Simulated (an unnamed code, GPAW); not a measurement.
## Sn chain with one Pt atom in line: current against bias, fitted and tested on a withheld row

System: Sn chain with one Pt atom in line, 12 Sn and 1 Pt in the cell. Cell as run: a = 9.000, b = 9.000, c = 35.342 Å, angles 90.0, 90.0, 90.0°, 13 atoms.

Method: unnamed-code plane waves; relaxation of the junction with the lead ends held; GPAW LCAO, PAW setups; Landauer transmission from Green's functions with principal layers (ASE), zero bias (GPAW 26.7.0). Settings shared by all rows: DZP basis, PBE, grid spacing 0.2 Å, smearing width 0.1 eV, energies (-2, 2, 0.025) eV, broadening 0.0001 eV, 1×1×2 SCF mesh, 14 k-points along the leads, period 8.25 Å, temperature 300 K. The run had no spin polarisation, so a magnetic state, which chains and small molecules with open shells often have, wasn't tested. Spin-orbit coupling is left out, which matters for the heavy atoms here. The currents use the zero-bias T(E) throughout, which holds only while the bias is small against the distance to the nearest feature.

Current through one cell, from the zero-bias transmission. not self-consistent under bias; the bias window is split evenly.

Computed values, one withheld:

```csv
bias (V),current (μA)
0.1,11.9
0.2,23.7
0.5,57.4
1,?
1.5,155.5
2,212.6
```

Q: What current should the row at bias = 1 V hold? Fit a suitable law to the other rows.

**Law.** With a transmission fixed at zero bias and a window split evenly, the current is odd in the bias: the first term is the conductance and the next ones follow the change of the transmission across the window. In symbols, I = c1 V + c3 V³ + c5 V⁵, with current in μA.

**Fit.** Least squares on 5 rows gives c1 = 117.628, c3 = -10.55 and c5 = 1.9295.

```csv
bias (V),computed,fit,computed − fit
0.1,11.9,11.75,0.15
0.2,23.7,23.44,0.26
0.5,57.4,57.56,-0.16
1.5,155.5,155.49,0.01
2,212.6,212.60,0.00
```

In this fit the linear term is a conductance of 1.52 G₀ (G₀ = 77.48 μS).

**Prediction.** At bias = 1 V the law predicts 109.01 μA. The computed value is 105.5 μA, 3.51 below the prediction (3.2 % of it). The row lies between fitted rows, so this is an interpolation. The miss is 23 times the rms residual of the fit, 0.15.

So the prediction fails: the law follows the fitted rows but not this one.

Run time: 78 s on 1 thread of AMD EPYC 7R13 (Zen 3), shared host (GPAW, transmission, PBE, LCAO, Sn12Pt, 13 atoms, k-mesh 1×1×2, basis dzp, transverse mesh 1×1).

[Logs are printed without paths, hosts, clocks, repeated set-up lines and the standing remarks that a program may print on its own settings, such as how far it seeks lower states.]

[Hosts, paths, dates, database ids (printed as entryN), source tags and the programs' standing remarks are cut or masked in the printed files.]
